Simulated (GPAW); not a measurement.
# Near-edge structure at the O K edge of La2O3 (P-3m1)

How do site, polarisation and core hole shape the O K edge of La2O3 (P-3m1)?

Program: GPAW 26.7.0. Level of theory: X-ray absorption from dipole matrix elements to empty bands, plane-wave PAW LDA, without spin-orbit coupling. Results are calculated unless marked as measured.

## (1) The starting structure

Symmetry: P-3m1, No. 164, trigonal system. Conventional cell: a = 3.931 Å, b = 3.931 Å, c = 6.112 Å, α = 90.00°, β = 90.00°, γ = 120.00°. La has 7 O at 2.36 to 2.72 Å nearest. Nearest to O lie 6 La at 2.72 Å. Nearest to O lie 4 La at 2.36 to 2.44 Å. Farther neighbours and most contacts between anions are not listed.

As a file:

```cif
data_structure
_symmetry_space_group_name_H-M 'P 1'
_symmetry_Int_Tables_number 1
_cell_length_a 3.9308
_cell_length_b 3.9308
_cell_length_c 6.1120
_cell_angle_alpha 90.000
_cell_angle_beta 90.000
_cell_angle_gamma 120.000
_cell_volume 81.78
loop_
_atom_site_label
_atom_site_type_symbol
_atom_site_fract_x
_atom_site_fract_y
_atom_site_fract_z
_atom_site_occupancy
La1 La 0.33333 0.66667 0.24624 1
La2 La 0.66667 0.33333 0.75376 1
O3 O 0.00000 0.00000 0.00000 1
O4 O 0.33333 0.66667 0.64589 1
O5 O 0.66667 0.33333 0.35411 1
```

## (2) The field without a hole

The ground state comes first: it tells whether the system has a gap, which decides how the excited electron is treated.

File scf.py:

```python
import numpy as np
from ase import Atoms
from ase.parallel import parprint, paropen
from gpaw import GPAW, PW, FermiDirac, Mixer, MixerDif, setup_paths
from gpaw.test import gen
setup_paths.insert(0, '.')
gen('O', name='nch1s', xcname='LDA', corehole=(1, 0, 0), write_xml=True)
from gpaw.mpi import world
world.barrier()

atoms = Atoms('La2O3',
    cell=[[3.93077788, 0, 0],
     [-1.96538894, 3.4041535, 0],
     [0, 0, 6.11195352]],
    scaled_positions=[[0.33333333, 0.66666667, 0.24623568],
     [0.66666667, 0.33333333, 0.75376432],
     [0, 0, 0],
     [0.33333333, 0.66666667, 0.64589065],
     [0.66666667, 0.33333333, 0.35410935]],
    pbc=True)
atoms.calc = calc = GPAW(legacy_gpaw=True, mode=PW(500), xc='LDA', setups={2: 'nch1s'},
    kpts={'size': (7, 7, 4), 'gamma': True}, occupations=FermiDirac(0.05),
    charge=0, mixer=Mixer(0.1, 5, 50), maxiter=150,
    convergence={'density': 0.0001}, txt='scf.txt')
energy = atoms.get_potential_energy() + calc.get_reference_energy()
ef = calc.get_fermi_level()
out = dict(energy=energy, fermi=ef, forces=atoms.get_forces().tolist())
parprint(f'all-electron energy {energy:.4f} eV, Fermi level {ef:.4f} eV')
ev = np.array([[calc.get_eigenvalues(k, s) for k in range(len(calc.get_ibz_k_points()))] for s in range(calc.get_number_of_spins())])
out['homo'], out['lumo'], out['counts'] = ev[ev < ef].max(), ev[ev > ef].min(), sorted(set((ev < ef).sum((0, 2)).tolist()))
out['filled'] = (ev[:, 0] < ef).sum(1).tolist()
import json
with paropen('out.json', 'w') as f:
    json.dump(out, f)
```

The run is started by

```console
$ OMP_NUM_THREADS=1 mpirun -n 4 gpaw python scf.py
```

Numbers of over 12 decimals in the logs are rounded to 6 here.

Log:

```text
Input parameters:
  convergence: {density: 0.0001}
  kpts: {gamma: True,
         size: (7, 7, 4)}
  maxiter: 150
  mixer: {backend: pulay,
          beta: 0.1,
          method: separate,
          nmaxold: 5,
          weight: 50}
  mode: {ecut: 500.0,
         name: pw}
  occupations: {fixmagmom: False,
                name: fermi-dirac,
                width: 0.05}
  setups: {2: nch1s}

Initialize ...

[... PAW data sets ...]

Reference energy: -467960.970027  # eV

Spin-paired calculation

[... convergence settings ...]
Symmetries present (total): 12
  [... symmetry matrices ...]

196 k-points: 7 x 7 x 4 Monkhorst-Pack grid + [0.000000,0.000000,1/8]
28 k-points in the irreducible part of the Brillouin zone
       k-points in crystal coordinates                weights
   0:     0.00000000    0.00000000    0.00000000          1/196
   1:     0.00000000    0.00000000    0.25000000          2/196
   2:     0.00000000    0.00000000    0.50000000          1/196
   3:     0.14285714    0.00000000   -0.25000000          6/196
   4:     0.14285714    0.00000000    0.00000000          6/196
   5:     0.14285714    0.00000000    0.25000000          6/196
   6:     0.14285714    0.00000000    0.50000000          6/196
   7:     0.28571429   -0.14285714    0.00000000          6/196
   8:     0.28571429   -0.14285714    0.25000000         12/196
   9:     0.28571429   -0.14285714    0.50000000          6/196
          ...
  27:     0.42857143    0.42857143    0.50000000          6/196

Wave functions: Plane wave expansion
  Cutoff energy: 500.000 eV
  Number of coefficients (min, max): 2057, 2098
  Pulay-stress correction: 0.000000 eV/Ang^3 (de/decut=0.000000)
  Using FFTW library
  Wavefunction extrapolation:
    Improved wavefunction reuse through dual PAW basis

Occupation numbers: Fermi-Dirac:
  width: 0.0500  # eV

Eigensolver
   Davidson(niter=2)

Densities:
  Coarse grid: 21*21*32 grid
  Fine grid: 42*42*64 grid
  Total Charge: 0.000000

Density mixing:
  Method: separate
  Backend: pulay
  Linear mixing parameter: 0.1
  old densities: 5
  Width of damping distribution: 1.1
  Damping of long wavelength oscillations: 50

[... Hamiltonian set-up ...]
Number of atoms: 5
Number of atomic orbitals: 52
Number of bands in calculation: 28
Number of valence electrons: 40
Bands to converge: occupied

... initialized

Initializing position-dependent things.

Density initialized from atomic densities
Creating initial wave functions:
  28 bands from LCAO basis set

         O   La

         La  O

       O

Atomic positions and initial magnetic moments

Positions:
   0 La    -0.000000    2.269436    1.504981    ( 0.0000,  0.0000,  0.0000)
   1 La     1.965389    1.134718    4.606972    ( 0.0000,  0.0000,  0.0000)
   2 O      0.000000    0.000000    0.000000    ( 0.0000,  0.0000,  0.0000)
   3 O     -0.000000    2.269436    3.947654    ( 0.0000,  0.0000,  0.0000)
   4 O      1.965389    1.134718    2.164300    ( 0.0000,  0.0000,  0.0000)

Unit cell:
           periodic     x           y           z      points  spacing
  1. axis:    yes    3.930778    0.000000    0.000000    21     0.1621
  2. axis:    yes   -1.965389    3.404154    0.000000    21     0.1621
  3. axis:    yes    0.000000    0.000000    6.111954    32     0.1910

  Lengths:   3.930778   3.930778   6.111954
  Angles:   90.000000  90.000000 120.000000

Effective grid spacing dv^(1/3) = 0.1796

iter:   1   -48.962026
iter:   2   -46.494756   -0.04  -0.88
iter:   3   -44.469600   +0.68  -0.99
iter:   4   -44.771265   -0.02  -1.36
iter:   5   -45.704192   +0.18  -1.44
iter:   6   -44.829973   +0.06  -1.37
iter:   7   -44.979860   -0.34  -1.90
iter:   8   -45.252490   -0.36  -1.73
[...]
iter:  16   -44.812333   -1.15  -1.94
iter:  17   -44.805289   -1.61  -2.14
iter:  18   -44.787757   -1.41  -2.24
iter:  19   -44.793588c  -1.84  -2.59
iter:  20   -44.790356c  -2.65  -2.46
iter:  21   -44.790078c  -2.62  -2.64
iter:  22   -44.790066c  -2.98  -2.81
iter:  23   -44.789716c  -3.55  -2.91
iter:  24   -44.789666c  -4.12  -3.18
iter:  25   -44.789684c  -3.93  -3.32
[...]
iter:  29   -44.789643c  -4.92  -3.53
iter:  30   -44.789642c  -5.46  -3.91
iter:  31   -44.789640c  -4.47  -3.98
iter:  32   -44.789638c  -5.39  -4.11c
iter:  33   -44.789638c  -5.97  -4.53c
iter:  34   -44.789638c  -6.09  -4.70c
iter:  35   -44.789638c  -6.45  -4.72c
iter:  36   -44.789638c  -7.12  -5.13c
iter:  37   -44.789638c  -6.98  -5.29c
iter:  38   -44.789638c  -7.55c -5.27c

Converged after 38 iterations.

Dipole moment: (-0.000000, 0.000000, -0.000000) |e|*Ang

Energy contributions relative to reference atoms: (reference = -467960.970027)

Kinetic:        +43.444774
Potential:      -41.271237
External:        +0.000000
XC:             -45.965083
Entropy (-ST):   -0.000000
Local:           -0.998092
SIC:             +0.000000
--------------------------
Free energy:    -44.789638
Extrapolated:   -44.789638

Showing only first 2 kpts
 Kpt  Band  Eigenvalues  Occupancy
  0    18      7.28785    2.00000
  0    19      7.54977    2.00000
  0    20     11.83212    0.00000
  0    21     12.20426    0.00000

  1    18      7.33013    2.00000
  1    19      7.33016    2.00000
  1    20     12.01265    0.00000
  1    21     12.28115    0.00000

Fermi level: 9.73864

Gap: 3.821 eV
Transition (v -> c):
  (s=0, k=21, n=19, [0.43, 0.00, 0.50]) -> (s=0, k=19, n=20, [0.43, 0.00, 0.00])
Direct/indirect transitions are different
Direct gap: 3.970 eV
Transition at: (s=0, k=22, n=19, [0.43, 0.29, 0.00])

Forces in eV/Ang:
  0 La    0.00000    0.00000    0.14827
  1 La   -0.00000    0.00000   -0.14827
  2 O    -0.00000    0.00000    0.00000
  3 O    -0.00000    0.00000    0.02298
  4 O     0.00000    0.00000   -0.02298
Scalar-relativistic atomic LDA calculation for O (Oxygen, Z=8)
Core hole in 1s state (1s occupation: 2.0)
300 radial gridpoints.
|------------------------------------------------|
|------------------------------------------------|
[... the atom generator's iteration count ...]

Energy contributions:
-------------------------
Kinetic:      +74.266897
XC:            -7.772280
Potential:   -141.018865
-------------------------
Total:        -74.524248

state      eigenvalue         ekin         rmax
-----------------------------------------------
1s^2.0 :   -18.772897    28.821965        0.130
2s^2.0 :    -0.872866     3.204810        0.874
2p^4.0 :    -0.337925     2.553337        0.813
-----------------------------------------------
(units: Bohr and Hartree)

Generating PAW setup
Kinetic energy of the core from tauc = 57.689706
Cutoffs:
rc(s)=1.300
rc(p)=1.130
rc(d)=1.170
rc(vbar)=1.300
rc(comp)=1.260
rc(nct)=1.300

Kinetic energy of the core states: 57.643930
Charge: 0.0
Core electrons: 2.0
Valence electrons: 6.0
Pseudo-core charge: 0.000776
Shape function alpha=6.299
Pseudo-electron charge 5.666261
state    eigenvalue         norm
--------------------------------
2s(2) :    -0.872866     1.079797
*s    :     0.127134
2p(4) :    -0.337925     0.876472
*p    :     0.662075
*d    :     0.000000
--------------------------------

Diagonalizing with gridspacing h=0.050

state   all-electron     PAW
-------------------------------
2s:      -0.872866    -0.873954
2p:      -0.337925    -0.341740
*d:                    0.050276
*f:                    0.077289
-------------------------------
all-electron energy -468005.7597 eV, Fermi level 9.7386 eV
```

Wall time 42 s (4 MPI ranks of Arm Neoverse N1, shared host); peak memory 0.23 GiB; 2.8 min of CPU time.

The mesh shows a gap of 3.82 eV, so the hole is first treated in a charged cell, without the excited electron.

## (3) Spectrum without a core hole, O atom 3

Without a hole the spectrum is the empty density of states of the right symmetry on the absorber, weighted by matrix elements. It needs only the small cell and serves as the baseline. The data set with a hole of occupation 0 only carries the core orbital.

The absorber has 6 La at 2.72 Å (octahedral, site symmetry -3m).

File xas.py:

```python
import numpy as np
from ase import Atoms
from ase.parallel import parprint, paropen
from gpaw import GPAW, PW, FermiDirac, Mixer, MixerDif, setup_paths
from gpaw.test import gen
setup_paths.insert(0, '.')
gen('O', name='nch1s', xcname='LDA', corehole=(1, 0, 0), write_xml=True)
from gpaw.mpi import world
world.barrier()

atoms = Atoms('La2O3',
    cell=[[3.93077788, 0, 0],
     [-1.96538894, 3.4041535, 0],
     [0, 0, 6.11195352]],
    scaled_positions=[[0.33333333, 0.66666667, 0.24623568],
     [0.66666667, 0.33333333, 0.75376432],
     [0, 0, 0],
     [0.33333333, 0.66666667, 0.64589065],
     [0.66666667, 0.33333333, 0.35410935]],
    pbc=True)
atoms.calc = calc = GPAW(legacy_gpaw=True, mode=PW(500), xc='LDA', setups={2: 'nch1s'},
    kpts={'size': (7, 7, 4), 'gamma': True}, occupations=FermiDirac(0.02),
    charge=0, mixer=Mixer(0.1, 5, 50), maxiter=150,
    convergence={'density': 0.0001}, txt='scf.txt')
energy = atoms.get_potential_energy() + calc.get_reference_energy()
ef = calc.get_fermi_level()
out = dict(energy=energy, fermi=ef, forces=atoms.get_forces().tolist())
parprint(f'all-electron energy {energy:.4f} eV, Fermi level {ef:.4f} eV')
ev = np.array([[calc.get_eigenvalues(k, s) for k in range(len(calc.get_ibz_k_points()))] for s in range(calc.get_number_of_spins())])
out['homo'], out['lumo'], out['counts'] = ev[ev < ef].max(), ev[ev > ef].min(), sorted(set((ev < ef).sum((0, 2)).tolist()))
out['filled'] = (ev[:, 0] < ef).sum(1).tolist()

from ase.units import Ha
from gpaw.xas import dipole_matrix_elements
nb = int(calc.get_number_of_electrons() / 2) + 62
top, nb = nb, nb + 8 + nb // 12
nscf = calc.fixed_density(kpts={'size': (7, 7, 4), 'gamma': True}, nbands=nb,
    convergence={'bands': top, 'eigenstates': 1e-5}, maxiter=60, txt='nscf.txt')
cell = atoms.cell.array
ops = [cell.T @ U.T @ np.linalg.inv(cell.T) for U in nscf.wfs.kd.symmetry.op_scc]
filled = [20]  # bands filled in the ground state, by spin
E = np.arange(-25, 34, 0.1)
fwhm = np.interp(E, [4, 25], [0.9, 3.5])
Y, X, zero, highest = 0, 0, 1e9, 1e9
for spin in range(nscf.get_number_of_spins()):
    wfs = nscf.wfs
    A = dipole_matrix_elements(wfs.setups[2])
    eps = np.zeros((wfs.kd.nibzkpts, nb))
    d = np.zeros((3, A.shape[1], wfs.kd.nibzkpts, nb), complex)
    for kpt in wfs.kpt_u:
        if kpt.s == spin and 2 in kpt.P_ani:
            eps[kpt.k] = kpt.eps_n * Ha
            d[:, :, kpt.k] = (kpt.weight * wfs.nspins / 2) ** 0.5 * np.inner(A, kpt.P_ani[2])
    world.sum(eps)
    world.sum(d)
    T = np.einsum('amkn,bmkn->abkn', d, d.conj()).real
    T = sum(np.einsum('ai,ijkn,bj->abkn', R, T, R) for R in ops) / len(ops)
    empty = np.ones_like(eps, bool) & (np.arange(nb) >= filled[spin])
    zero, highest = min(zero, eps[empty].min()), min(highest, eps[:, top - 1].min())
    lines = [(eps, T, empty)] if spin == 0 else lines + [(eps, T, empty)]
for eps, T, empty in lines:
    f = np.einsum('aakn->akn', T).reshape(3, -1)
    x = eps.ravel() - zero
    w = np.interp(x, E, fwhm) / 2.35482
    g = np.exp(-0.5 * ((E[:, None] - x) / w) ** 2) / (w * (2 * np.pi) ** 0.5)
    Y = Y + (f * empty.ravel()) @ g.T
    X = X + (f * ~empty.ravel()) @ g.T
out.update(E=E.round(2).tolist(), xas=Y.tolist(), xes=X.tolist(), zero=zero, valid=highest - zero, nk=len(eps), nb=nb)
for i in range(0, len(E), 10):
    parprint(f'{E[i]:7.2f}', *(f'{v:10.3e}' for v in Y[:, i]))
import json
with paropen('out.json', 'w') as f:
    json.dump(out, f)
```

The run is started by

```console
$ OMP_NUM_THREADS=1 mpirun -n 4 gpaw python xas.py
```

Log:

```text
Input parameters:
  convergence: {density: 0.0001}
  kpts: {gamma: True,
         size: (7, 7, 4)}
  maxiter: 150
  mixer: {backend: pulay,
          beta: 0.1,
          method: separate,
          nmaxold: 5,
          weight: 50}
  mode: {ecut: 500.0,
         name: pw}
  occupations: {fixmagmom: False,
                name: fermi-dirac,
                width: 0.02}
  setups: {2: nch1s}

Initialize ...

[...]
*p    :     0.662075
*d    :     0.000000
--------------------------------

Diagonalizing with gridspacing h=0.050

state   all-electron     PAW
-------------------------------
2s:      -0.872866    -0.873954
2p:      -0.337925    -0.341740
*d:                    0.050276
*f:                    0.077289
-------------------------------
all-electron energy -468005.7597 eV, Fermi level 9.2489 eV
[...]
32.00  5.119e-05  5.119e-05  7.559e-05
  33.00  5.419e-05  5.419e-05  7.595e-05
[key lines of the parts left out:]
Converged after 38 iterations.
Dipole moment: (-0.000000, 0.000000, -0.000000) |e|*Ang
Free energy:    -44.789638
Fermi level: 9.24889
```

Wall time 81 s (4 MPI ranks); peak memory 0.31 GiB; 5.4 min of CPU time.

The O K spectrum, O atom 3, no core hole (energy from the lowest empty level; intensity scaled to a mean of 1 over the first 20 eV; polarised curves are means over the symmetry-equivalent atoms):

```
E (eV)  isotropic  ε ⊥ c  ε ∥ c
  -2.0       0.00   0.00   0.00
  -1.4       0.00   0.00   0.00
  -0.8       0.00   0.00   0.00
  -0.2       0.05   0.05   0.06
   0.4       0.30   0.33   0.24
   1.0       0.88   1.03   0.58
   1.6       2.12   2.12   2.11
   2.2       2.66   2.82   2.33
   2.8       2.15   2.77   0.91
   3.4       1.49   1.49   1.48
   4.0       1.02   0.62   1.81
   4.6       1.13   0.64   2.11
   5.2       1.53   0.74   3.11
   5.8       1.85   1.37   2.80
   6.4       2.12   2.64   1.09
   7.0       1.79   2.52   0.34
   7.6       0.96   1.34   0.19
   8.2       0.69   0.92   0.22
   8.8       0.77   0.92   0.47
   9.4       0.85   0.86   0.83
  10.0       0.81   0.72   0.98
  10.6       0.64   0.55   0.80
  11.2       0.50   0.44   0.61
  11.8       0.46   0.40   0.58
  12.4       0.47   0.39   0.62
  13.0       0.52   0.41   0.73
  13.6       0.60   0.46   0.90
  14.2       0.68   0.51   1.02
  14.8       0.71   0.56   1.02
  15.4       0.71   0.61   0.91
  16.0       0.69   0.65   0.76
  16.6       0.65   0.67   0.61
  17.2       0.63   0.68   0.52
  17.8       0.63   0.71   0.46
  18.4       0.66   0.77   0.44
  19.0       0.71   0.83   0.45
  19.6       0.74   0.86   0.49
  20.2       0.76   0.86   0.55
  20.8       0.77   0.84   0.63
  21.4       0.79   0.83   0.70
  22.0       0.82   0.84   0.77
  22.6       0.85   0.85   0.84
  23.2       0.88   0.87   0.91
  23.8       0.91   0.88   0.97
  24.4       0.93   0.89   0.99
  25.0       0.93   0.90   0.97
  25.6       0.91   0.91   0.92
  26.2       0.89   0.90   0.86
  26.8       0.85   0.88   0.80
  27.4       0.81   0.83   0.76
  28.0       0.76   0.78   0.73
  28.6       0.71   0.72   0.71
  29.2       0.68   0.66   0.71
```

Main maxima below 24 eV (height): 2.2 eV (2.66), 6.5 eV (2.14), 9.5 eV (0.85) and 15.0 eV (0.72). A K edge sees empty p states on the absorber.

The same matrix elements for filled bands give the O K emission of O atom 3 (ground-state approximation; energy from the lowest empty level, largest value 1):

```
E (eV)  emission
-24.00      0.00
-23.25      0.00
-22.50      0.00
-21.75      0.00
-21.00      0.00
-20.25      0.00
-19.50      0.00
-18.75      0.00
-18.00      0.00
-17.25      0.00
-16.50      0.00
-15.75      0.00
-15.00      0.00
-14.25      0.00
-13.50      0.00
-12.75      0.00
-12.00      0.00
-11.25      0.00
-10.50      0.00
 -9.75      0.00
 -9.00      0.00
 -8.25      0.00
 -7.50      0.00
 -6.75      0.06
 -6.00      0.20
 -5.25      0.32
 -4.50      0.88
 -3.75      0.55
 -3.00      0.02
 -2.25      0.00
 -1.50      0.00
 -0.75      0.00
  0.00      0.00
  0.75      0.00
  1.50      0.00
  2.25      0.00
  3.00      0.00
```

Emission maxima: -4.2 eV (1.00).

(Continued in part 2 of 4.)

[Banner, clock and machine lines of the logs are left out without a mark of their own.]

[Logs are printed without paths, hosts, clocks, repeated set-up lines and the standing remarks that a program may print on its own settings, such as how far it seeks lower states.]

[Hosts, paths, dates, database ids (printed as entryN), source tags and the programs' standing remarks are cut or masked in the printed files.]

[Lists of maxima count a maximum above −3 eV only where it reaches 4 % of the highest in the window and stands out from its surroundings by 2 % of it (1.5 % where it reaches 55 %); shoulders and weaker maxima are passed over, and of the rest the first, up to two pre-edge ones and the few strongest are named.]
